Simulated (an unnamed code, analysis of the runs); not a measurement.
**Scatterers in a linear Pb chain**

Wanted: T(E), conductance and thermopower of the chain with each of a few defects.

Program: the unnamed code. Level of theory: DFT PBE, plane waves, PAW; relaxation of a chain's period, in the first sound run; inputs show where later runs differ. Results are calculated unless marked as measured.

This is a report of a sequence of runs, with most program output left out.

## 1. Starting point

The cell holds 1 atom: 1 Pb. Cell: a = 7.500 Å, b = 7.500 Å, c = 2.716 Å, α = 90.0°, β = 90.0°, γ = 90.0°. Vacuum lies along a and b. The structure's axis is c.

## 2. Relaxing the period

Band widths follow the bond lengths, so the chain is relaxed first. The atoms and the third cell vector are free; the box across stays fixed as vacuum. Moments are seeded so that a magnetic state can form if it lies lower. A Fermi-Dirac smearing is set since the result may be a metal. The pressure printed is a third of the stress's trace over the whole box, vacuum included; only the stress along the axis is relaxed.

input.yaml

```yaml
crystal:
  lattice:
    - [7.5, 0.0, 0.0]
    - [0.0, 7.5, 0.0]
    - [0.0, 0.0, 2.7156]
  atoms:
    - { symbol: Pb, position: [0.5, 0.5, 0.0], spin: 0.5 }
magnetization:
  spin_polarized: true
kpoints:
  mp_grid: { grid: [1, 1, 30] }
scf:
  occupations: { method: fermi_dirac, width: 0.05 }
hamiltonian:
  xc: pbe
relax:
  cell: { fix: [a, b, alpha, beta, gamma] }
  max_steps: 60
```

Launch:

```sh
> dft run input.yaml --threads 4 --pin off --max-ram 8192MiB --backend cpu --events-out ev --progress --plain --runs-dir out
```

Wall time 6.5 s (4 threads of Intel Xeon Platinum 8375C at 2.90GHz (Ice Lake), shared host); peak memory 0.49 GiB; 19 s of CPU time.

Relaxation path:

```csv
step,energy less that of the first step (eV),largest force component (eV/Å),pressure (GPa),volume (Å³)
1,0.0000,0.0000,1.34,152.75
2,-0.0816,0.0000,0.41,160.20
3,-0.0870,0.0000,0.31,161.92
4,-0.0896,0.0000,0.19,164.20
5*,-0.0899,0.0000,0.19,164.20
```

Relaxation steps marked * repeat the geometry before them on a plane-wave basis chosen anew for their cell, so energy and pressure can jump there.

```csv
cell as run,before,after,change
c (Å),2.716,2.919,+7.5 %
```

The relaxed structure:

```xyz
1
Lattice="7.5000 0.0000 0.0000 0.0000 7.5000 0.0000 0.0000 0.0000 2.9191" Properties=species:S:1:pos:R:3
Pb    3.7500    3.7500    0.0000
```

Numbers from this step:

```yaml
energy_at_zero_smearing: -11905.0816 eV
cell_length_along_the_wire: 2.919 Å
```

The cell's length comes to 2.919 Å with no moment.

## 3. The perfect wire

This step: DFT PBE, plane waves, PAW; channels and complex bands of a perfect chain (unnamed code).

At the relaxed period the Bloch states of the perfect chain are found at each energy: those that move forward count the open channels, and those that decay describe how a disturbance dies away inside the wire itself. An energy step of 0.035 eV is under the 0.039 eV that the program asks for its thermal average at 300 K.

input.yaml

```yaml
crystal:
  lattice:
    - [7.5, 0.0, 0.0]
    - [0.0, 7.5, 0.0]
    - [0.0, 0.0, 2.9190662316]
  atoms:
    - { symbol: Pb, position: [0.5, 0.5, 0.0] }
kpoints:
  mp_grid: { grid: [1, 1, 28] }
scf:
  occupations: { method: fermi_dirac, width: 0.05 }
hamiltonian:
  xc: pbe
output:
  transmission:
    e_range: [-2, 2]
    de: 0.035
    kmesh: [1, 1]
    reduced_basis: true
    leads: [[0, 0]]
```

It took 5.2 s on 4 threads; peak memory 0.49 GiB.

This step gave:

| Item | Value |
| --- | --- |
| energy at zero smearing | -11905.0791 eV |
| channels at the energy nearest the Fermi level, one spin | 3 |
| conductance of the lead as this run defines it | 3.000 G₀ |
| band gap | 0 eV |

Table of open channels of the lead, one spin by energy, zero at the Fermi level:

energy (eV), open channels of the lead, one spin and a bar from the least value:
```
   -2.000       1.00 
   -1.895       1.00 
   -1.790       1.00 
   -1.685       1.00 
   -1.615       1.00 
   -1.510       1.00 
   -1.405       1.00 
   -1.300       1.00 
   -1.195       1.00 
   -1.090       1.00 
   -0.985       1.00 
   -0.915       1.00 
   -0.810       1.00 
   -0.705       1.00 
   -0.600       3.00 ##############################
   -0.495       3.00 ##############################
   -0.390       3.00 ##############################
   -0.285       3.00 ##############################
   -0.215       3.00 ##############################
   -0.110       3.00 ##############################
   -0.005       3.00 ##############################
    0.100       3.00 ##############################
    0.205       3.00 ##############################
    0.310       3.00 ##############################
    0.415       3.00 ##############################
    0.485       3.00 ##############################
    0.590       3.00 ##############################
    0.695       3.00 ##############################
    0.800       3.00 ##############################
    0.905       3.00 ##############################
    1.010       3.00 ##############################
    1.115       3.00 ##############################
    1.185       3.00 ##############################
    1.290       3.00 ##############################
    1.395       3.00 ##############################
    1.500       3.00 ##############################
    1.605       3.00 ##############################
    1.710       3.00 ##############################
    1.815       3.00 ##############################
    1.885       3.00 ##############################
```

The slowest values at each energy, most degenerate partners merged, listed up to 1.5 1/Å. The Im kz of the slowest decaying states by energy, zero at the Fermi level:

```csv
energy (eV),decay 1 (Å⁻¹),decay 2 (Å⁻¹),decay 3 (Å⁻¹),decay 4 (Å⁻¹)
-2.000,0.515,1.13,1.29,1.37
-1.790,0.474,1.10,1.27,1.35
-1.615,0.436,1.08,1.25,1.34
-1.405,0.385,1.05,1.23,1.32
-1.195,0.324,1.03,1.21,1.30
-0.985,0.248,0.998,1.18,1.29
-0.810,0.155,0.973,1.16,1.27
-0.600,0.943,1.14,1.25,1.34
-0.390,0.913,1.11,1.23,1.31
-0.215,0.886,1.09,1.22,1.29
-0.005,0.853,1.06,1.20,1.27
0.205,0.819,1.04,1.18,1.25
0.415,0.783,1.01,1.16,1.22
0.590,0.752,0.986,1.14,1.20
0.800,0.713,0.956,1.12,1.18
1.010,0.672,0.926,1.10,1.15
1.185,0.636,0.900,1.08,1.13
1.395,0.589,0.868,1.06,1.11
1.605,0.539,0.835,1.04,1.08
1.815,0.483,0.800,1.01,1.05
```

By hand: the program gives 4.1323 × 10^14 S/m² over the cell's cross-section of 56.25 Å² = 5.625 × 10^-19 m², so one cell conducts 2.324 × 10^-4 S. Divided by G0 = 2e²/h = 7.748 × 10^-5 S this is 3.00 G0, a resistance of 4.30 kΩ.

At the computed energy nearest the Fermi level there are 3 channels a spin, and the thermal average gives 3.00 G₀.

## 4. Relaxation of the scattering region, defect one Pb replaced by Re

This step: DFT PBE, plane waves, PAW; relaxation of a junction in a chain, ends held (unnamed code).

System of this step: linear Pb chain, one Pb replaced by Re. The cell holds 12 atoms: 11 Pb and 1 Re. Its edges and angles: a = 7.500 Å, b = 7.500 Å, c = 35.119 Å, α = 90.0°, β = 90.0°, γ = 90.0°. Regions: held atoms, 7 atoms (7 Pb); free atoms, 5 atoms (4 Pb and 1 Re). Vacuum lies along a and b. The structure's axis is c.

5 atoms at the defect are free to relax, while 7 stay where the perfect chain has them, so that the ends still repeat as a lead.

input.yaml

```yaml
crystal:
  lattice:
    - [7.5, 0.0, 0.0]
    - [0.0, 7.5, 0.0]
    - [0.0, 0.0, 35.1187947793]
  atoms:
    - { symbol: Pb, position: [0.5, 0.5, 0.0] }
    - { symbol: Pb, position: [0.5, 0.5, 0.083119772] }
    - { symbol: Pb, position: [0.5, 0.5, 0.166239545] }
    - { symbol: Pb, position: [0.5, 0.5, 0.249359317] }
    - { symbol: Pb, position: [0.5, 0.5, 0.33247909] }
    - { symbol: Pb, position: [0.5, 0.5, 0.415598862] }
    - { symbol: Re, position: [0.5, 0.5, 0.5], spin: 2.0 }
    - { symbol: Pb, position: [0.5, 0.5, 0.584401138] }
    - { symbol: Pb, position: [0.5, 0.5, 0.66752091] }
    - { symbol: Pb, position: [0.5, 0.5, 0.750640683] }
    - { symbol: Pb, position: [0.5, 0.5, 0.833760455] }
    - { symbol: Pb, position: [0.5, 0.5, 0.916880228] }
magnetization:
  spin_polarized: true
kpoints:
  mp_grid: { grid: [1, 1, 2] }
scf:
  occupations: { method: fermi_dirac, width: 0.05 }
hamiltonian:
  xc: pbe
relax:
  constraints: [{ sites: [0, 1, 2, 3, 9, 10, 11] }]
  f_tol: 0.03
  max_steps: 40
```

The job ended after 49 s (4 threads; peak memory 3.8 GiB; 3 min of CPU time).

Step by step:

```csv
step,energy less that of the first step (eV),largest force component (eV/Å)
1,0.0000,1.0706
2,-0.2945,0.2895
3,-0.3057,0.2135
4,-0.3108,0.0060
5,-0.3108,0.0058
```

Forces are held to the 16 operations that the run works with; a distortion that breaks them can't arise in this run.

The atoms that moved most (Å):

```csv
atom,dx,dy,dz,length
Pb6,0.000,0.000,0.244,0.244
Pb8,0.000,0.000,-0.244,0.244
Pb5,0.000,0.000,0.143,0.143
Pb9,0.000,0.000,-0.143,0.143
```

This step gave:

| Item | Value |
| --- | --- |
| energy at zero smearing | -141817.8840 eV |
| total moment | 3.271 μB |
| absolute moment | 5.941 μB |

Site moment by atom:

```csv
atom,site moment (μB)
Pb1,-0.06
Pb2,0.04
Pb3,-0.02
Pb4,-0.03
Pb5,0.10
Pb6,-0.09
Re7,2.55
Pb8,-0.09
Pb9,0.10
Pb10,-0.03
Pb11,-0.02
Pb12,0.04
```

The largest force component on a free atom ends at 0.006 eV/Å, under the limit of 0.03. Re ends nearest to Pb at 2.72 Å and Pb at 2.72 Å; its sphere holds +2.55 μB.

## 5. The open system, defect one Pb replaced by Re

This step: DFT PBE, plane waves, PAW; transmission of a junction in a chain (unnamed code).

The cell is now read as a scatterer between two semi-infinite leads, named by two sites one period apart. The scattering states in its self-consistent potential are matched to the leads' states at each energy. One point across is taken, as for a wire in vacuum.

input.yaml

```yaml
crystal:
  lattice:
    - [7.5, 0.0, 0.0]
    - [0.0, 7.5, 0.0]
    - [0.0, 0.0, 35.1187947793]
  atoms:
    - { symbol: Pb, position: [0.5, 0.5, 0.0] }
    - { symbol: Pb, position: [0.5, 0.5, 0.083119772] }
    - { symbol: Pb, position: [0.5, 0.5, 0.166239545] }
    - { symbol: Pb, position: [0.5, 0.5, 0.249359317] }
    - { symbol: Pb, position: [0.5, 0.5, 0.336554036], spin: 0.1 }
    - { symbol: Pb, position: [0.5, 0.5, 0.4225538228], spin: -0.09 }
    - { symbol: Re, position: [0.5, 0.5, 0.5], spin: 2.55 }
    - { symbol: Pb, position: [0.5, 0.5, 0.5774461772], spin: -0.09 }
    - { symbol: Pb, position: [0.5, 0.5, 0.663445964], spin: 0.1 }
    - { symbol: Pb, position: [0.5, 0.5, 0.750640683] }
    - { symbol: Pb, position: [0.5, 0.5, 0.833760455] }
    - { symbol: Pb, position: [0.5, 0.5, 0.916880228] }
magnetization:
  spin_polarized: true
kpoints:
  mp_grid: { grid: [1, 1, 4] }
scf:
  occupations: { method: fermi_dirac, width: 0.05 }
hamiltonian:
  xc: pbe
output:
  transmission:
    e_range: [-2, 2]
    de: 0.035
    kmesh: [1, 1]
    reduced_basis: true
    leads: [[11, 0]]
  dos: { projected: true, e_range: [-4, 3] }
  write_potential: true
  write_density: true
  volumetric_format: npy
```

Elapsed: 95 s, on 4 threads; peak memory 4.4 GiB; 5.7 min of CPU time.

Numbers from this step:

| Quantity | Value |
| --- | --- |
| energy at zero smearing | -141817.9050 eV |
| total moment | 3.277 μB |
| absolute moment | 5.387 μB |
| transmission at the energy nearest the Fermi level, spin up | 2.062 |
| transmission at the energy nearest the Fermi level, spin down | 2.397 |
| channels at the energy nearest the Fermi level, spin up | 3 |
| channels at the energy nearest the Fermi level, spin down | 3 |
| step of the lead's Hamiltonian | 57.7 meV |
| conductance of the junction | 2.242 G₀ |

Transmission against energy, zero at the Fermi level:

```csv
energy (eV),spin up,spin down
-2.000,0.181,0.780
-1.895,0.842,0.847
-1.790,0.836,0.897
-1.685,0.865,0.935
-1.615,0.886,0.955
-1.510,0.916,0.976
-1.405,0.943,0.990
-1.300,0.965,0.998
-1.195,0.981,1.000
-1.090,0.993,0.997
-0.985,0.999,0.991
-0.915,1.000,0.984
-0.810,0.998,0.973
-0.705,0.992,0.960
-0.600,1.06,1.02
-0.495,1.14,1.42
-0.390,1.56,1.87
-0.285,2.08,2.34
-0.215,2.15,2.72
-0.145,2.10,2.86
-0.110,2.07,2.78
-0.005,2.06,2.40
0.100,2.18,2.23
0.205,2.36,2.33
0.310,2.53,2.65
0.415,2.62,2.26
0.485,2.64,2.47
0.590,2.65,2.57
0.695,2.67,2.59
0.800,2.72,2.59
0.905,2.79,2.57
1.010,2.83,2.56
1.115,2.76,2.55
1.185,2.67,2.54
1.290,2.51,2.53
1.395,2.39,2.51
1.500,2.35,2.46
1.605,2.40,2.40
1.710,2.51,2.33
1.815,2.66,2.28
1.885,2.75,2.29
```

Open channels of the lead against energy, zero at the Fermi level:

```csv
energy (eV),spin up,spin down
-2.000,1,1
-1.895,1,1
-1.790,1,1
-1.685,1,1
-1.615,1,1
-1.510,1,1
-1.405,1,1
-1.300,1,1
-1.195,1,1
-1.090,1,1
-0.985,1,1
-0.915,1,1
-0.810,1,1
-0.705,1,3
-0.600,3,3
-0.495,3,3
-0.390,3,3
-0.285,3,3
-0.215,3,3
-0.110,3,3
-0.005,3,3
0.100,3,3
0.205,3,3
0.310,3,3
0.415,3,3
0.485,3,3
0.590,3,3
0.695,3,3
0.800,3,3
0.905,3,3
1.010,3,3
1.115,3,3
1.185,3,3
1.290,3,3
1.395,3,3
1.500,3,3
1.605,3,3
1.710,3,3
1.815,3,3
1.885,3,3
```

Projected DOS an atom over height of the atomic layer and energy from the Fermi level. Layers: Pb Pb Pb Pb Pb Pb Re Pb Pb Pb Pb Pb (hydrogen named only where alone); broadened by a Gaussian of 0.15 eV, since few k-points sample the long cell.

Values in states/eV, 22 rows by 12 columns, each cell a mean:
```
1.1 0.7 0.7 1.1 0.9 0.8 0.6 0.8 0.9 1.1 0.7 0.7
0.8 0.9 0.8 0.8 1.2 1.0 2.8 1.0 1.2 0.8 0.8 0.9
1.0 1.0 0.9 1.0 1.2 1.1 5.0 1.1 1.2 1.0 0.9 1.0
1.0 1.1 0.9 1.2 1.2 1.1 2.1 1.1 1.2 1.2 0.9 1.1
1.0 1.1 1.0 1.2 1.2 1.1 2.5 1.1 1.2 1.2 1.0 1.1
1.1 1.1 1.2 1.1 1.4 1.5 1.2 1.5 1.4 1.1 1.2 1.1
1.5 1.4 1.4 1.5 2.1 1.8 0.4 1.8 2.1 1.5 1.4 1.4
1.8 1.9 2.2 2.5 2.2 1.4 0.3 1.4 2.2 2.5 2.2 1.9
2.1 2.2 2.3 1.8 1.1 0.7 0.7 0.7 1.1 1.8 2.3 2.2
0.8 0.7 0.6 0.5 0.5 1.2 2.3 1.2 0.5 0.5 0.6 0.7
0.2 0.2 0.2 0.2 0.3 0.8 1.2 0.8 0.3 0.2 0.2 0.2
0.1 0.2 0.2 0.3 0.3 0.3 0.9 0.3 0.3 0.3 0.2 0.2
0.2 0.2 0.2 0.2 0.2 0.4 7.0 0.4 0.2 0.2 0.2 0.2
0.4 0.4 0.3 0.3 0.2 0.5 8.5 0.5 0.2 0.3 0.3 0.4
0.3 0.3 0.3 0.2 0.2 0.2 2.4 0.2 0.2 0.2 0.3 0.3
0.1 0.1 0.1 0.2 0.2 0.4 0.6 0.4 0.2 0.2 0.1 0.1
0.1 0.1 0.1 0.2 0.3 0.6 0.8 0.6 0.3 0.2 0.1 0.1
0.0 0.0 0.0 0.1 0.2 0.3 0.5 0.3 0.2 0.1 0.0 0.0
0.0 0.0 0.0 0.0 0.0 0.0 0.1 0.0 0.0 0.0 0.0 0.0
0.0 0.0 0.0 0.0 0.0 0.0 0.0 0.0 0.0 0.0 0.0 0.0
0.0 0.0 0.0 0.0 0.0 0.0 0.0 0.0 0.0 0.0 0.0 0.0
0.0 0.0 0.0 0.0 0.0 0.0 0.0 0.0 0.0 0.0 0.0 0.0
```
Columns: height of the atomic layer (Å) from 0 to 32.2 (not evenly spaced); rows upwards: energy from the Fermi level (eV) from -3.98 to 1.47.

Site moment by atom:

```csv
atom,site moment (μB)
Pb1,-0.03
Pb2,0.03
Pb3,-0.02
Pb4,-0.01
Pb5,0.08
Pb6,-0.08
Re7,2.55
Pb8,-0.08
Pb9,0.08
Pb10,-0.01
Pb11,-0.02
Pb12,0.03
```

By hand: the program gives 3.0880 × 10^14 S/m² over the cell's cross-section of 56.25 Å² = 5.625 × 10^-19 m², so one cell conducts 1.737 × 10^-4 S. Divided by G0 = 2e²/h = 7.748 × 10^-5 S this is 2.24 G0, a resistance of 5.76 kΩ.

The conductance is 2.24 G₀, with 3 spin-up and 3 spin-down channels open in the lead. The lead's Hamiltonian steps by 57.7 meV, which the program calls too much for a lead. The largest term of the program's error estimate is 8 %.

## 6. Conductance and thermopower from T(E)

This step: Landauer integrals over the computed T(E), interpolated linearly between its energies (analysis of the runs above).

Conductance and thermopower are moments of T(E) over the thermal window; sliding the window along E stands for a gate that leaves T(E) rigid.

This step gave:

```
conductance at 300 K, interpolated from T(E) : 2.243 G₀
thermopower at 300 K                         : 3.291 μV/K
Lorenz number over L0                        : 1.019
spin polarisation of the transmission        : -7.160 %
```

T(E) held rigid; rough near sharp steps of T(E). Table of conductance at 300 K by shift of the leads' level:

shift of the leads' level (eV), conductance at 300 K (G₀) and a bar from the least value:
```
    -1.65       0.91 
    -1.55       0.94 
    -1.45       0.96 #
    -1.40       0.97 #
    -1.30       0.98 #
    -1.20       0.99 #
    -1.10       0.99 #
    -1.05       0.99 #
    -0.95       0.99 #
    -0.85       0.99 #
    -0.75       0.98 #
    -0.65       1.00 ##
    -0.60       1.05 ##
    -0.50       1.29 ######
    -0.40       1.68 #############
    -0.30       2.13 #####################
    -0.20       2.42 #########################
    -0.15       2.44 ##########################
    -0.05       2.31 ########################
     0.05       2.21 ######################
     0.15       2.27 #######################
     0.20       2.34 ########################
     0.30       2.46 ##########################
     0.40       2.40 #########################
     0.50       2.56 ############################
     0.60       2.61 #############################
     0.65       2.62 #############################
     0.75       2.64 #############################
     0.85       2.67 ##############################
     0.95       2.69 ##############################
     1.05       2.68 ##############################
     1.10       2.66 ##############################
     1.20       2.59 ############################
     1.30       2.51 ###########################
     1.40       2.45 ##########################
     1.45       2.43 ##########################
     1.55       2.40 #########################
     1.65       2.41 #########################
```

T(E) held rigid; rough near sharp steps of T(E). Table of thermopower at 300 K by shift of the leads' level:

```csv
shift of the leads' level (eV),thermopower at 300 K (μV/K)
-1.65,-2.31
-1.55,-1.88
-1.45,-1.45
-1.40,-1.24
-1.30,-0.854
-1.20,-0.500
-1.10,-0.175
-1.05,-0.0232
-0.95,0.258
-0.85,0.488
-0.75,0.173
-0.65,-5.12
-0.60,-10.2
-0.50,-18.5
-0.40,-19.1
-0.30,-13.6
-0.20,-4.26
-0.15,0.665
-0.05,4.77
0.05,0.729
0.15,-3.94
0.20,-4.96
0.30,1.30
0.40,-3.63
0.50,-2.76
0.60,-0.852
0.65,-0.588
0.75,-0.621
0.85,-0.714
0.95,-0.276
1.05,0.788
1.10,1.38
1.20,2.16
1.30,2.15
1.40,1.56
1.45,1.17
1.55,0.322
1.65,-0.571
```

The two levels move by half the bias each and T(E) is held rigid. The current from the zero-bias T(E) by bias:

```csv
bias (V),current from the zero-bias T(E) (μA)
0.000,0
0.100,17.4
0.200,35.1
0.300,53.2
0.400,71.6
0.500,90.0
0.600,108
0.700,125
0.800,141
0.900,157
1.000,172
1.100,187
1.200,201
1.300,215
1.400,229
1.500,243
1.600,257
1.700,271
1.800,286
1.900,300
2.000,314
```

By hand, Mott's formula: S = −(π²k²T/3e) d ln T/dE, and π²k²T/3e = 7.33 μV/K × eV at 300 K. The computed T is 4.71 at -0.075 eV and 4.38 at +0.065 eV (both spins added), so d ln T/dE ≈ -0.524 per eV and S ≈ 3.84 μV/K, against 3.29 from the integrals.

The thermopower is 3.29 μV/K. The Lorenz ratio is 1.02, where the Wiedemann-Franz law gives 1. Moving the level by up to 0.1 eV either way gives -1.9 to 4.8 μV/K.

[end of part 1 of 2]

[Logs are printed without paths, hosts, clocks, repeated set-up lines and the standing remarks that a program may print on its own settings, such as how far it seeks lower states.]

[Hosts, paths, dates, database ids (printed as entryN), source tags and the programs' standing remarks are cut or masked in the printed files.]
